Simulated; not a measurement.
**SiO2 (Cristobalite, P4_12_12): modes against biaxial strain in the (001) plane, that of a and b**

Wanted: the shifts of the zone-centre modes of SiO2 (Cristobalite, P4_12_12) with strain.

Method: DFT LDA, scalar-relativistic, plane waves, PAW; PAW set soft_1.

The database entry behind the starting cell lists a temperature of 340 K, so it need not match the best structure at ambient conditions.

### Step 1. Set-up

Symmetry: P4_12_12, No. 92, tetragonal system. Conventional cell: a = 4.982 Å, b = 4.982 Å, c = 6.963 Å, α = 90.00°, β = 90.00°, γ = 90.00°. O has 2 Si at 1.60 to 1.61 Å nearest. Si has 4 O at 1.60 to 1.61 Å nearest. Farther neighbours and most contacts between anions are not listed.

Structure file:

```cif
data_structure
_symmetry_space_group_name_H-M 'P 1'
_symmetry_Int_Tables_number 1
_cell_length_a 4.9820
_cell_length_b 4.9820
_cell_length_c 6.9630
_cell_angle_alpha 90.000
_cell_angle_beta 90.000
_cell_angle_gamma 90.000
_cell_volume 172.82
loop_
_atom_site_label
_atom_site_type_symbol
_atom_site_fract_x
_atom_site_fract_y
_atom_site_fract_z
_atom_site_occupancy
O1 O 0.23989 0.10347 0.17813 1
O2 O 0.39653 0.73989 0.42813 1
O3 O 0.76011 0.89653 0.67813 1
O4 O 0.60347 0.26011 0.92813 1
O5 O 0.73989 0.39653 0.57187 1
O6 O 0.89653 0.76011 0.32187 1
O7 O 0.26011 0.60347 0.07187 1
O8 O 0.10347 0.23989 0.82187 1
Si9 Si 0.29897 0.29897 0.00000 1
Si10 Si 0.20103 0.79897 0.25000 1
Si11 Si 0.70103 0.70103 0.50000 1
Si12 Si 0.79897 0.20103 0.75000 1
```

### Step 2. Relaxation

The cell and atoms are relaxed, since residual forces and stress would shift the frequencies.

input.yaml

```yaml
crystal:
  lattice:
    - [4.982, 0.0, 0.0]
    - [0.0, 4.982, 0.0]
    - [0.0, 0.0, 6.963]
  atoms:
    - { symbol: O, position: [0.23989, 0.10347, 0.17813] }
    - { symbol: O, position: [0.39653, 0.73989, 0.42813] }
    - { symbol: O, position: [0.76011, 0.89653, 0.67813] }
    - { symbol: O, position: [0.60347, 0.26011, 0.92813] }
    - { symbol: O, position: [0.73989, 0.39653, 0.57187] }
    - { symbol: O, position: [0.89653, 0.76011, 0.32187] }
    - { symbol: O, position: [0.26011, 0.60347, 0.07187] }
    - { symbol: O, position: [0.10347, 0.23989, 0.82187] }
    - { symbol: Si, position: [0.29897, 0.29897, 0.0] }
    - { symbol: Si, position: [0.20103, 0.79897, 0.25] }
    - { symbol: Si, position: [0.70103, 0.70103, 0.5] }
    - { symbol: Si, position: [0.79897, 0.20103, 0.75] }
kpoints:
  mp_grid: { grid: [4, 4, 4] }
hamiltonian:
  xc: lda
  pseudopotentials: { kind: paw, paw: { folder: soft_1 }, xc_functional: pbe }
scf:
  occupations: { method: gaussian, width: 0.02 }
output:
  forces: true
  stress: true
  eigenvalues: true
relax:
  adjacent_minimum: "off"
  f_tol: 0.005
  max_steps: 80
  cell: { stress_tol: 0.05 }
```

Launch:

```console
> dft run input.yaml --threads 8 --pin off --max-ram 20480MiB --backend cpu --events-out ev --progress --plain --runs-dir out
```

Numbers of over 12 decimals in the logs are rounded to 6 here.

What it wrote:

```text
Engine: dft, aarch64-unknown-linux-gnu
Pseudopotentials: kind: paw
Pseudopotential: O, paw, valence charge 6, recommended cutoff 420 eV (normal), soft_1/O.paw
Pseudopotential: Si, paw, valence charge 4, recommended cutoff 420 eV (normal), soft_1/Si.paw
Functional definition: SPW92
  exchange = slater_x
  correlation = pw_c
Crystal: 12 atoms, lattice volume = 172.824 Å³
Basis set: ecut = 420 eV, 3387 PW (Γ)
Bands: 44, of which v1, the nominal top of the filled ones, is band 32 counted from 1 (31 counted from 0)
Symmetry: 8 space group operations
Space group: P41212 (ITA 92), of the structure as read, at distance tolerance 5.6e-5 Å
k-points: 18 of 64
Non-local potential: O, projectors of the file, l = 0: 2, l = 1: 2, l = 2: 1
Non-local potential: Si, projectors of the file, l = 0: 2, l = 1: 2, l = 2: 1
PAW form: soft (Blöchl's): semilocal exchange-correlation on the pseudo side does not see the compensation charge
PAW frozen core: O, regenerated for the run's functional, and the local potential with it (the file was generated under x = pbe(κ = 0.804, μ = 0.219515), c = pbe(β = 0.066725))
PAW frozen core: Si, regenerated for the run's functional, and the local potential with it (the file was generated under x = pbe(κ = 0.804, μ = 0.219515), c = pbe(β = 0.066725))
PAW one-centre angular grid: O, 110 points (default); XC on 64 Gauss nodes
PAW one-centre angular grid: Si, 110 points (default); XC on 64 Gauss nodes
Initial density: superposition of atomic densities (chi_scale 0.1, normalization cell, long waves kept (reshape's long-wave potential 0.00 eV rms))
Initial wavefunctions: pseudopotential atomic-orbital guess
Functional: x = slater, c = lda
SCF iter   1: F=—  HF=-6897.475862 eV  |F-HF|=—  |Δ(HF+E_count)|=         —  Δρ=1.20e-1  dr2=2.22e1  ethr=3.10e-3  ⟨swp⟩=7.2  Hψ=3830  notcnv=0  defer=13
preconditioner: auto → Resta (q_TF=auto, 2.312 Å⁻¹)  ε∞=2.6  [insulator: Δε(μ)=7.232 eV  Ē_g=17.898 eV  σ=0.020 eV  W_gap=1.00  n_scr=36 (ndim 8)  ℏωp=22.6 eV  f_vac=0.116  D(μ)=0.00/eV (n_scr^D=0)  ε∞_Penn≈2.6]
SCF iter   2: F=—  HF=-6891.131233 eV  |F-HF|=—  |Δ(HF+E_count)|=    6.34e0  Δρ=4.13e-2  dr2=1.21e0  ethr=3.10e-3  ⟨swp⟩=4.9  Hψ=2189  notcnv=0  defer=106
SCF iter   3: F=—  HF=-6890.862450 eV  |F-HF|=—  |Δ(HF+E_count)|=   2.69e-1  Δρ=1.91e-2  dr2=3.69e-1  ethr=1.90e-3  ⟨swp⟩=2.0  Hψ=794  notcnv=0  defer=106
SCF iter   4: F=—  HF=-6890.779307 eV  |F-HF|=—  |Δ(HF+E_count)|=   8.31e-2  Δρ=1.52e-3  dr2=3.51e-3  ethr=5.77e-4  ⟨swp⟩=3.9  Hψ=1443  notcnv=0  defer=106
SCF iter   5: F=—  HF=-6890.781465 eV  |F-HF|=—  |Δ(HF+E_count)|=   2.16e-3  Δρ=4.39e-4  dr2=1.79e-4  ethr=5.48e-6  ⟨swp⟩=2.4  Hψ=1360  notcnv=0  defer=101
SCF iter   6: F=—  HF=-6890.781501 eV  |F-HF|=—  |Δ(HF+E_count)|=   3.60e-5  Δρ=7.49e-5  dr2=7.95e-6  ethr=2.79e-7  ⟨swp⟩=2.2  Hψ=1133  notcnv=0  defer=101
SCF iter   7: F=—  HF=-6890.781510 eV  |F-HF|=—  |Δ(HF+E_count)|=   9.04e-6  Δρ=1.04e-5  dr2=1.34e-7  ethr=1.24e-8  ⟨swp⟩=2.3  Hψ=1246  notcnv=0  defer=101
SCF iter   8: F=-6890.781510 eV  HF=-6890.781510 eV  |F-HF|=8.37e-11  |Δ(HF+E_count)|=   1.94e-7  Δρ=2.88e-6  dr2=8.24e-9  ethr=1.56e-10  ⟨swp⟩=15.1  Hψ=4742  notcnv=0
SCF 1 converged in 8 iterations: F = -6890.781510 eV  dr2 = 8.24e-9
  greatest PAW one-centre occupation: 0.855 electrons in one spin orbital (limit 2), on the O atom at site 6 (counted from 0), in its partial waves of l = 0
relax step   1: F+E_penalty+E_count = -6890.78150983 eV  Δ(F+E_penalty+E_count) = +0.000e0 eV  max|allowed force component| = 1.075e-1 eV/Å  Δτ_max = 0.0000 Å  P = +0.156 GPa  Ω = 172.824 Å³  (8 SCF iters, dr2 threshold 1.00e-7 eV, accepted)
Crystal: 12 atoms, lattice volume = 172.725 Å³
Initial density: handed on by an earlier stage of this run
Initial wavefunctions: those handed on with the density
iter 1 solved again at ethr=1.98e-7 eV; its pass at ethr=3.10e-3 eV (dr2=1.27e-4 eV) is discarded
SCF iter   1: F=—  HF=-6890.783156 eV  |F-HF|=—  |Δ(HF+E_count)|=         —  Δρ=3.37e-4  dr2=1.50e-4  ethr=1.98e-7  ⟨swp⟩=3.7  Hψ=3570  notcnv=0
preconditioner: auto → Resta (q_TF=auto, 2.312 Å⁻¹)  ε∞=2.9  [insulator: Δε(μ)=5.518 eV  Ē_g=16.479 eV  σ=0.020 eV  W_gap=1.00  n_scr=36 (ndim 8)  ℏωp=22.6 eV  f_vac=0.220  D(μ)=0.00/eV (n_scr^D=0)  ε∞_Penn≈2.9]
SCF iter   2: F=—  HF=-6890.783102 eV  |F-HF|=—  |Δ(HF+E_count)|=   5.33e-5  Δρ=1.53e-4  dr2=3.08e-5  ethr=1.98e-7  ⟨swp⟩=2.1  Hψ=1244  notcnv=0
SCF iter   3: F=-6890.783091 eV  HF=-6890.783091 eV  |F-HF|=1.17e-9  |Δ(HF+E_count)|=   1.19e-5  Δρ=1.80e-5  dr2=3.36e-7  ethr=1.13e-9  ⟨swp⟩=7.7  Hψ=5041  notcnv=0
SCF 2 converged in 3 iterations: F = -6890.783091 eV  dr2 = 3.36e-7
  greatest PAW one-centre occupation: 0.855 electrons in one spin orbital (limit 2), on the O atom at site 5 (counted from 0), in its partial waves of l = 0
relax step   2: F+E_penalty+E_count = -6890.78309058 eV  Δ(F+E_penalty+E_count) = -1.581e-3 eV  max|allowed force component| = 7.461e-2 eV/Å  Δτ_max = 0.0021 Å  P = +0.097 GPa  Ω = 172.725 Å³  energy of the carried Pulay correction = +2.915e-4 eV  (3 SCF iters, dr2 threshold 7.22e-7 eV, accepted)
Crystal: 12 atoms, lattice volume = 172.008 Å³
Basis set: ecut = 420 eV, 3363 PW (Γ)
iter 1 solved again at ethr=4.37e-6 eV; its pass at ethr=3.10e-3 eV (dr2=2.80e-3 eV) is discarded
SCF iter   1: F=—  HF=-6890.788700 eV  |F-HF|=—  |Δ(HF+E_count)|=         —  Δρ=1.61e-3  dr2=3.07e-3  ethr=4.37e-6  ⟨swp⟩=3.9  Hψ=3960  notcnv=0
preconditioner: auto → Resta (q_TF=auto, 2.314 Å⁻¹)  ε∞=2.9  [insulator: Δε(μ)=5.517 eV  Ē_g=16.481 eV  σ=0.020 eV  W_gap=1.00  n_scr=36 (ndim 8)  ℏωp=22.7 eV  f_vac=0.217  D(μ)=0.00/eV (n_scr^D=0)  ε∞_Penn≈2.9]
SCF iter   2: F=—  HF=-6890.787764 eV  |F-HF|=—  |Δ(HF+E_count)|=   9.36e-4  Δρ=7.91e-4  dr2=6.72e-4  ethr=4.37e-6  ⟨swp⟩=2.1  Hψ=1230  notcnv=0
SCF iter   3: F=—  HF=-6890.787564 eV  |F-HF|=—  |Δ(HF+E_count)|=   2.00e-4  Δρ=1.74e-4  dr2=3.58e-5  ethr=1.05e-6  ⟨swp⟩=2.6  Hψ=1239  notcnv=0
SCF iter   4: F=—  HF=-6890.787561 eV  |F-HF|=—  |Δ(HF+E_count)|=   3.39e-6  Δρ=5.09e-5  dr2=2.82e-6  ethr=5.59e-8  ⟨swp⟩=2.0  Hψ=1224  notcnv=0
SCF iter   5: F=-6890.787561 eV  HF=-6890.787561 eV  |F-HF|=1.11e-7  |Δ(HF+E_count)|=   4.98e-7  Δρ=8.03e-6  dr2=1.33e-7  ethr=5.44e-10  ⟨swp⟩=8.6  Hψ=4308  notcnv=0
SCF 3 converged in 5 iterations: F = -6890.787561 eV  dr2 = 1.33e-7
  greatest PAW one-centre occupation: 0.855 electrons in one spin orbital (limit 2), on the O atom at site 7 (counted from 0), in its partial waves of l = 0
relax step   3: F+E_penalty+E_count = -6890.78756135 eV  Δ(F+E_penalty+E_count) = -4.471e-3 eV  max|allowed force component| = 3.392e-2 eV/Å  Δτ_max = 0.0109 Å  P = -0.026 GPa  Ω = 172.008 Å³  energy of the carried Pulay correction = +2.418e-3 eV  (5 SCF iters, dr2 threshold 3.48e-7 eV, accepted)
[...]
relax step   4: F+E_penalty+E_count = -6890.79534824 eV  Δ(F+E_penalty+E_count) = -7.787e-3 eV  max|allowed force component| = 5.613e-3 eV/Å  Δτ_max = 0.0249 Å  P = -0.008 GPa  Ω = 170.096 Å³  energy of the carried Pulay correction = +8.129e-3 eV  (6 SCF iters, dr2 threshold 7.19e-8 eV, accepted)
[...]
relax step   5: F+E_penalty+E_count = -6890.79738793 eV  Δ(F+E_penalty+E_count) = -2.040e-3 eV  max|allowed force component| = 8.540e-4 eV/Å  Δτ_max = 0.0081 Å  P = -0.005 GPa  Ω = 169.481 Å³  energy of the carried Pulay correction = +9.980e-3 eV  (6 SCF iters, dr2 threshold 1.97e-9 eV, accepted)
[...]
relax step   6: F+E_penalty+E_count = -6890.78861757 eV  Δ(F+E_penalty+E_count) = +8.770e-3 eV  max|allowed force component| = 8.612e-4 eV/Å  Δτ_max = 0.0000 Å  P = -0.094 GPa  Ω = 169.481 Å³  stress off target by 1.16e-1 GPa  SCF on the basis re-selected at this cell (its energy is not comparable with the rows above)  (5 SCF iters)
[...]
relax step   7: F+E_penalty+E_count = -6890.79337208 eV  Δ(F+E_penalty+E_count) = -4.755e-3 eV  max|allowed force component| = 9.893e-3 eV/Å  Δτ_max = 0.0156 Å  P = +0.170 GPa  Ω = 167.991 Å³  energy of the carried Pulay correction = +4.395e-3 eV  (6 SCF iters, dr2 threshold 3.37e-8 eV, accepted)
[...]
relax step   8: F+E_penalty+E_count = -6890.79310760 eV  Δ(F+E_penalty+E_count) = +2.645e-4 eV  max|allowed force component| = 1.896e-4 eV/Å  Δτ_max = 0.0012 Å  P = -0.000 GPa  Ω = 168.120 Å³  energy of the carried Pulay correction = +4.021e-3 eV  (5 SCF iters, dr2 threshold 7.66e-8 eV, accepted)
iter 1 solved again at ethr=3.46e-7 eV; its pass at ethr=3.10e-3 eV (dr2=2.21e-4 eV) is discarded
SCF iter   1: F=—  HF=-6890.789212 eV  |F-HF|=—  |Δ(HF+E_count)|=         —  Δρ=6.36e-5  dr2=9.50e-7  ethr=3.46e-7  ⟨swp⟩=4.2  Hψ=6759  notcnv=0
preconditioner: auto → Resta (q_TF=auto, 2.323 Å⁻¹)  ε∞=2.9  [insulator: Δε(μ)=5.551 eV  Ē_g=16.510 eV  σ=0.020 eV  W_gap=1.00  n_scr=36 (ndim 8)  ℏωp=22.9 eV  f_vac=0.201  D(μ)=0.00/eV (n_scr^D=0)  ε∞_Penn≈2.9]
SCF iter   2: F=—  HF=-6890.789211 eV  |F-HF|=—  |Δ(HF+E_count)|=   8.16e-7  Δρ=2.92e-5  dr2=2.28e-7  ethr=1.48e-9  ⟨swp⟩=2.3  Hψ=1387  notcnv=0
SCF iter   3: F=—  HF=-6890.789211 eV  |F-HF|=—  |Δ(HF+E_count)|=   4.58e-8  Δρ=1.01e-5  dr2=2.37e-8  ethr=3.57e-10  ⟨swp⟩=2.4  Hψ=1239  notcnv=0
SCF iter   4: F=-6890.789211 eV  HF=-6890.789211 eV  |F-HF|=1.64e-11  |Δ(HF+E_count)|=   3.85e-9  Δρ=3.28e-7  dr2=9.61e-11  ethr=1.00e-12  ⟨swp⟩=5.3  Hψ=3980  notcnv=0
SCF 9 converged in 4 iterations: F = -6890.789211 eV  dr2 = 9.61e-11
  greatest PAW one-centre occupation: 0.856 electrons in one spin orbital (limit 2), on the O atom at site 1 (counted from 0), in its partial waves of l = 0
relax step   9: F+E_penalty+E_count = -6890.78921139 eV  Δ(F+E_penalty+E_count) = +3.896e-3 eV  max|allowed force component| = 1.991e-4 eV/Å  Δτ_max = 0.0000 Å  P = -0.021 GPa  Ω = 168.120 Å³  stress off target by 2.66e-2 GPa  SCF on the basis re-selected at this cell (its energy is not comparable with the rows above)  (4 SCF iters)
basis re-selected at this cell: Δ(F+E_penalty+E_count) = +3.896e-3 eV, ΔP = -0.021 GPa vs the last step (what re-selecting the basis moved, of the pressure what is left beyond the Pulay correction that the steps carried, after the strain that the cell walked since its last selection, with what the two solves' SCF thresholds leave and, on support functions, any second-order correction that the steps lacked; it is no m [...]
SCF converged after 4 iterations
Free energy (F): -6890.789211 eV
Harris-Foulkes:  -6890.789211 eV  (|F-HF|=1.64e-11)
Internal energy: -6890.789211 eV  (E = F + TS)
E sigma→0 (E₀):  -6890.789211 eV
Fermi energy:    3.991092 eV
--- Per-component energies (eV) ---
  E_band       = -362.291161
  E_kinetic    = 1548.130567
  E_local      = -4394.502873  (includes V_loc(G=0)·N_el)
  E_nonlocal   = 529.536736
  E_hartree    = 1626.410875
  E_xc         = -790.472155
  E_vxc        = -920.919085  (∫ρ·V_xc dr)
  E_paw        = -3165.134309  (= ΣΔE_a)
  E_vpaw       = -377.365543  (= ΣTr[D̂ρ^β])
  E_aug_tail   = 0.006859  (compensation charges beyond the density's cutoff)
  E_ewald      = -2245.877606
  E_core_change = 1.112695  (= ΣΔE_core)
  E_smearing   = -0.000000  (= −TS)
  E_closure    = -0.000000  (closes the sum)
  Σ components = -6890.789211   (vs F -6890.789211, Δ=0.00e0)
--- Forces (eV/Å), atoms counted from 1 ---
  atom   1  O      0.00016474     0.00017841    -0.00004008
  atom   2  O     -0.00017841     0.00016474    -0.00004008
  atom   3  O     -0.00016474    -0.00017841    -0.00004008
  atom   4  O      0.00017841    -0.00016474    -0.00004008
  atom   5  O      0.00016474    -0.00017841     0.00004008
  atom   6  O     -0.00017841    -0.00016474     0.00004008
  atom   7  O     -0.00016474     0.00017841     0.00004008
  atom   8  O      0.00017841     0.00016474     0.00004008
  atom   9  Si    -0.00019911    -0.00019911    -0.00000000
  atom  10  Si     0.00019911    -0.00019911     0.00000000
  atom  11  Si     0.00019911     0.00019911    -0.00000000
  atom  12  Si    -0.00019911     0.00019911     0.00000000
  max |Σ_I F_I| component: 2.39e-17 eV/Å
--- Stress (GPa, compression-positive) ---
       -0.018116       0.000000       0.000000
        0.000000      -0.018116       0.000000
        0.000000      -0.000000      -0.026583
  P = ⅓ Tr σ = -0.0209 GPa (-0.209 kbar)
--- Band table (eV; the first three rows and the last of 18) ---
  k-point 0: bands = [... 28 lower, 0.5261, 0.8955, 0.8955, 1.2155, 6.7667, 9.8420, 9.8420, 10.3710, ... 8 higher]
  k-point 1: bands = [... 28 lower, 0.5674, 0.6843, 0.8742, 1.1004, 7.1262, 9.1525, 10.0473, 10.4416, ... 8 higher]
  k-point 2: bands = [... 28 lower, 0.6594, 0.6594, 0.8225, 0.8225, 8.0415, 8.0415, 10.4127, 10.4127, ... 8 higher]
  k-point 17: bands = [... 28 lower, 0.6106, 0.6106, 0.6106, 0.6106, 10.2609, 10.2609, 10.2609, 10.2609, ... 8 higher]
--- Relaxed structure (7 steps of the walk, 7 accepted, 2 SCFs on fresh bases) ---
  F+E_penalty+E_count = -6890.78921139 eV   max|allowed force component| = 1.991e-4 eV/Å   (the final SCF, on the basis selected at the relaxed cell)
  cell:  # Å, volume = 168.1199 Å³
    - [4.945562, 0, 2.7855973244441714e-18]
    - [0, 4.945562, 0]
    - [3.893238492594292e-18, 0, 6.873658]
  atoms:
    - { symbol: O, position: [0.237331, 0.113197, 0.183266] }
    - { symbol: O, position: [0.386803, 0.737331, 0.433266] }
    - { symbol: O, position: [0.762669, 0.886803, 0.683266] }
    - { symbol: O, position: [0.613197, 0.262669, 0.933266] }
    - { symbol: O, position: [0.737331, 0.386803, 0.566734] }
    - { symbol: O, position: [0.886803, 0.762669, 0.316734] }
    - { symbol: O, position: [0.262669, 0.613197, 0.066734] }
    - { symbol: O, position: [0.113197, 0.237331, 0.816734] }
    - { symbol: Si, position: [0.304289, 0.304289, -1.7634021753099106e-19] }
    - { symbol: Si, position: [0.195711, 0.804289, 0.250000] }
    - { symbol: Si, position: [0.695711, 0.695711, 0.500000] }
    - { symbol: Si, position: [0.804289, 0.195711, 0.75] }
```

The job ended after 28 s (8 threads of Arm Neoverse N1, shared host; peak memory 0.62 GiB; 3.4 min of CPU time).

Step by step:

```csv
step,energy less that of the first step (eV),largest force component (eV/Å),pressure (GPa),volume (Å³)
1,0.0000,0.1075,0.16,172.82
2,-0.0016,0.0746,0.10,172.73
3,-0.0061,0.0339,-0.03,172.01
4,-0.0138,0.0056,-0.01,170.10
5,-0.0159,0.0009,-0.01,169.48
6*,-0.0071,0.0009,-0.09,169.48
7,-0.0119,0.0099,0.17,167.99
8,-0.0116,0.0002,0.00,168.12
9*,-0.0077,0.0002,-0.02,168.12
```

Relaxation steps marked * repeat the geometry before them on a plane-wave basis chosen anew for their cell, so energy and pressure can jump there.

The run keeps the 8 symmetry operations that it works with, so distortions that break them were not tested.

```csv
"conventional cell, symmetrised",before,after,change
a (Å),4.982,4.946,-0.7 %
b (Å),4.982,4.946,-0.7 %
c (Å),6.963,6.874,-1.3 %
volume (Å³/atom),14.40,14.01,-2.7 %
```

The atoms that moved most (Å, as changes of fractional coordinates times the final cell):

```csv
atom,dx,dy,dz,length
O6,-0.048,0.013,-0.035,0.061
O2,-0.048,-0.013,0.035,0.061
O3,0.013,-0.048,0.035,0.061
O1,-0.013,0.048,0.035,0.061
O7,0.013,0.048,-0.035,0.061
O5,-0.013,-0.048,-0.035,0.061
O8,0.048,-0.013,-0.035,0.061
O4,0.048,0.013,0.035,0.061
```

The relaxed structure:

```cif
data_structure
_symmetry_space_group_name_H-M 'P 1'
_symmetry_Int_Tables_number 1
_cell_length_a 4.9456
_cell_length_b 4.9456
_cell_length_c 6.8737
_cell_angle_alpha 90.000
_cell_angle_beta 90.000
_cell_angle_gamma 90.000
_cell_volume 168.12
loop_
_atom_site_label
_atom_site_type_symbol
_atom_site_fract_x
_atom_site_fract_y
_atom_site_fract_z
_atom_site_occupancy
O1 O 0.23733 0.11320 0.18327 1
O2 O 0.38680 0.73733 0.43327 1
O3 O 0.76267 0.88680 0.68327 1
O4 O 0.61320 0.26267 0.93327 1
O5 O 0.73733 0.38680 0.56673 1
O6 O 0.88680 0.76267 0.31673 1
O7 O 0.26267 0.61320 0.06673 1
O8 O 0.11320 0.23733 0.81673 1
Si9 Si 0.30429 0.30429 0.00000 1
Si10 Si 0.19571 0.80429 0.25000 1
Si11 Si 0.69571 0.69571 0.50000 1
Si12 Si 0.80429 0.19571 0.75000 1
```

A gap read on the k-mesh alone can miss the band edges.

Numbers from this step:

* pressure: -0.02094 GPa
* gap on the k-mesh: 5.551 eV
* volume per atom: 14.01 Å³

In this step the volume went from 14.40 to 14.01 Å³/atom.

### Step 3. Tight relaxation

Phonons need small forces and stress, so the relaxation is finished with tight tolerances on 4×4×4 k points.

input.yaml

```yaml
crystal:
  lattice:
    - [4.9455620767, 0.0, 0.0]
    - [0.0, 4.9455620767, 0.0]
    - [0.0, 0.0, 6.873658089]
  atoms:
    - { symbol: O, position: [0.2373305591, 0.1131967715, 0.1832661837] }
    - { symbol: O, position: [0.3868032285, 0.7373305591, 0.4332661837] }
    - { symbol: O, position: [0.7626694409, 0.8868032285, 0.6832661837] }
    - { symbol: O, position: [0.6131967715, 0.2626694409, 0.9332661837] }
    - { symbol: O, position: [0.7373305591, 0.3868032285, 0.5667338163] }
    - { symbol: O, position: [0.8868032285, 0.7626694409, 0.3167338163] }
    - { symbol: O, position: [0.2626694409, 0.6131967715, 0.0667338163] }
    - { symbol: O, position: [0.1131967715, 0.2373305591, 0.8167338163] }
    - { symbol: Si, position: [0.3042886116, 0.3042886116, 0.0] }
    - { symbol: Si, position: [0.1957113884, 0.8042886116, 0.25] }
    - { symbol: Si, position: [0.6957113884, 0.6957113884, 0.5] }
    - { symbol: Si, position: [0.8042886116, 0.1957113884, 0.75] }
kpoints:
  mp_grid: { grid: [4, 4, 4] }
hamiltonian:
  xc: lda
  pseudopotentials: { kind: paw, paw: { folder: soft_1 }, xc_functional: pbe }
scf:
  occupations: { method: fixed }
output:
  forces: true
  stress: true
  eigenvalues: true
relax:
  adjacent_minimum: "off"
  f_tol: 0.001
  max_steps: 60
  cell: { stress_tol: 0.01 }
```

What it wrote:

```text
[...]
Crystal: 12 atoms, lattice volume = 168.120 Å³
Basis set: ecut = 420 eV, 3291 PW (Γ)
Bands: 44, of which v1, the nominal top of the filled ones, is band 32 counted from 1 (31 counted from 0)
Symmetry: 8 space group operations
[...]
k-points: 18 of 64
[...]
- { symbol: O, position: [0.737224, 0.386289, 0.566474] }
    - { symbol: O, position: [0.886289, 0.762776, 0.316474] }
    - { symbol: O, position: [0.262776, 0.613711, 0.066474] }
    - { symbol: O, position: [0.113711, 0.237224, 0.816474] }
    - { symbol: Si, position: [0.304551, 0.304551, 0] }
    - { symbol: Si, position: [0.195449, 0.804551, 0.250000] }
    - { symbol: Si, position: [0.695449, 0.695449, 0.500000] }
    - { symbol: Si, position: [0.804551, 0.195449, 0.750000] }
[key lines of the parts left out:]
SCF converged after 5 iterations
Free energy (F): -6890.789005 eV
Fermi energy:    1.228993 eV
P = ⅓ Tr σ = -0.0023 GPa (-0.023 kbar)
```

Run time: 22 s. Hardware: 8 threads; peak memory 0.6 GiB.

Little changed from the start: no atom moved by 0.005 Å and no cell edge by 0.1 %.

This step gave:

* pressure: -0.002348 GPa
* gap on the k-mesh: 5.554 eV
* volume per atom: 13.99 Å³

The largest force component left is 0.11 meV/Å and the pressure is -0.002 GPa, within the tolerances set. The cell now holds 13.99 Å³/atom.

[end of part 1 of 3]

[Logs are printed without paths, hosts, clocks, repeated set-up lines and the standing remarks that a program may print on its own settings, such as how far it seeks lower states.]

[Hosts, paths, dates, database ids (printed as entryN), source tags and the programs' standing remarks are cut or masked in the printed files.]
